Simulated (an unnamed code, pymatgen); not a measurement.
# GaHSO: calculated diffraction lines

```
sample
1.0
    3.2020134100     0.0000000000     0.0000000000
    0.0000000000     5.9611529700     0.0000000000
    0.0000000000     0.0000000000     5.7222998800
Ga S O H
2 2 2 2
Direct
0.50000000 0.36651000 0.44684000
0.00000000 0.63349000 0.94684000
0.50000000 0.35582000 0.04448000
0.00000000 0.64418000 0.54448000
0.50000000 0.82325000 0.01470000
0.00000000 0.17675000 0.51470000
0.50000000 0.98786000 0.98798000
0.00000000 0.01214000 0.48798000
```

A made-up structure: cell and coordinates come from a PBEsol relaxation of a made-up starting structure.

Predict the lines for Cu Kα (mean) X-rays, λ = 1.54184 Å, 10° to 55° (lines of intensity 0.1 or more), with no thermal factor.

```tsv
2θ (°)	d (Å)	I	hkl
14.861	5.9612	100.0	010
21.526	4.1281	51.3	011
29.980	2.9806	3.0	020
31.262	2.8611	51.0	002
31.721	2.8208	36.5	110
32.030	2.7943	12.9	101
33.911	2.6435	12.5	021
34.780	2.5794	17.5	012
35.480	2.5301	21.6	111
41.386	2.1817	55.5	120
43.863	2.0641	1.5	022
44.441	2.0385	0.6	121
45.137	2.0087	19.4	112
45.657	1.9871	8.4	030
48.497	1.8771	2.5	031
50.219	1.8167	9.9	013
52.766	1.7349	37.7	122
54.336	1.6884	6.1	130
```

The strongest lines are 010 at 14.86°, 120 at 41.39° and 011 at 21.53°. These are simulated lines (pymatgen; kinematic powder X-ray diffraction, neutral independent atoms without anomalous dispersion, Lorentz-polarisation factor of an unpolarised beam without monochromator).

Intensity goes as |F|² × multiplicity × Lorentz-polarisation factor, with F = Σ f exp(−B s²) × Σ exp 2πi(hx + ky + lz) over the elements, s = sin θ/λ (f in electrons):

| hkl | s (Å⁻¹) | Ga: f·T × phase sum | S: f·T × phase sum | O: f·T × phase sum | H: f·T × phase sum | abs F | m | LP | I |
| --- | --- | --- | --- | --- | --- | --- | --- | --- | --- |
| 010 | 0.084 | 29.25 × (-1.34) | 14.65 × (-1.23) | 7.45 × (0.89) | 0.86 × (1.99) | 48.8 | 2 | 116.6 | 100.0 |
| 120 | 0.229 | 23.89 × (0.00+1.99i) | 10.39 × (0.00+1.94i) | 5.14 × (0.00+1.59i) | 0.40 × (0.00+0.30i) | 76.0 | 4 | 13.4 | 55.5 |
| 121 | 0.245 | 23.31 × (-0.20+0.07i) | 10.03 × (0.46+0.13i) | 4.89 × (1.21+0.11i) | 0.36 × (-1.97+0.15i) | 6.2 | 8 | 11.4 | 0.6 |

For 010, |F| is 47 % of what all atoms in phase would give; for 121 it is 8 %.

Predict the lines for neutrons of λ = 1.225 Å, 2° to 35° (lines of intensity 1 or more), with isotropic B of 0.64 Å² (Ga), 0.83 Å² (S), 1.16 Å² (O) and 1.01 Å² (H).

```csv
2θ (°),d (Å),I,hkl
11.795,5.9611,97.5,010
17.065,4.1281,100.0,011
23.717,2.9806,29.3,020
24.723,2.8611,38.0,002
25.082,2.8208,5.7,110
25.324,2.7943,14.3,101
26.795,2.6435,8.1,021
27.473,2.5794,30.5,012
28.019,2.5301,6.4,111
32.610,2.1817,81.9,120
34.524,2.0641,24.8,022
34.971,2.0385,35.2,121
```

The strongest lines are 011 at 17.07°, 010 at 11.79° and 120 at 32.61°. These are simulated lines (pymatgen; kinematic powder neutron diffraction, constant wavelength, bound coherent scattering lengths of natural elements, Lorentz factor 1/(sin² θ cos θ), nuclear scattering alone).

Scattering powers: Ga Z = 31, b = 7.288 fm, S Z = 16, b = 2.847 fm, O Z = 8, b = 5.803 fm and H Z = 1, b = -3.739 fm. H scatters neutrons with a negative length.

Natural hydrogen adds a large incoherent background, which is why such samples are usually deuterated.

Run times and hardware (GaHSO), all on 4 threads of Arm Neoverse V2, shared host:

| program | run | level | atoms | k-mesh | cutoff | wall time |
| --- | --- | --- | --- | --- | --- | --- |
| pymatgen | X-ray powder pattern | – | – | – | – | 1.4 s |
| pymatgen | neutron powder pattern | – | – | – | – | 0.91 s |
| unnamed code | cell relaxation | PBEsol | 8 | 8×6×5 | 420 eV | 1.9 min |

[Logs are printed without paths, hosts, clocks, repeated set-up lines and the standing remarks that a program may print on its own settings, such as how far it seeks lower states.]

[A formula made up here can match a known compound.]
